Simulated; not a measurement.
G0W0 rungs for CF (chair-type functionalised monolayer).

The cell holds 4 atoms: 2 C and 2 F. Cell: a = 2.606 Å, b = 2.606 Å, c = 29.700 Å, α = 90.0°, β = 90.0°, γ = 120.0°. Vacuum lies along c.

```
C F
1.0
     2.60602    0.00000    0.00000
    -1.30301    2.25688    0.00000
     0.00000    0.00000   29.70000
C F
2 2
Cartesian
  0.0000 1.5046 15.0962
  1.3030 0.7523 14.6038
  0.0000 1.5046 16.4689
  1.3030 0.7523 13.2311
```

The structure was relaxed with PBE. The runs that relaxed it are not among those shown.

Runs so far (start PBE, PAW set soft_1 files, 9×9×1 mesh). Times are wall times on 1 × NVIDIA H100 80GB HBM3 (shared by 6 runs) with 3 threads of AMD EPYC 7R13 (Zen 3), shared host, good to a factor of about two.

| bands summed | cutoff (eV) | gap on the mesh (eV) | time |
| --- | --- | --- | --- |
| 86 | 33 | 7.083 | 20 s |
| 223 | 66 | 6.726 | 51 s |
| 468 | 110 | 6.809 | 31 s |

Q: What should the next rung give, with 851 bands and screening to 165 eV, and where is the limit?

The error falls about as one over the bands when the cutoff rises with them. A line through the two highest rungs given predicts 6.843 eV; the run gave 6.937 eV, a miss of 0.094 eV, so the law fails here: the steps don't follow it yet. The two highest rungs put the limit near 7.094 eV, the pair below near 6.885 eV; neither can be trusted until a further rung is run.

Gaps are over the mesh's points; an edge off the mesh would be missed. Limits: not at the basis limit; coarse mesh for a sheet.

[Paths, hosts, dates, memory and timing lines, banners, echoed tables and standing remarks are left out of the program output.]

[Logs are printed without paths, hosts, clocks, repeated set-up lines and the standing remarks that a program may print on its own settings, such as how far it seeks lower states.]

[Runs of the session that timed out or met a known fault of the program may be left out.]

[Cells called generated may have been cut or substituted from an entry of the Crystallography Open Database or the Materials Project.]

[Hosts, paths, dates, database ids (printed as entryN), source tags and the programs' standing remarks are cut or masked in the printed files.]
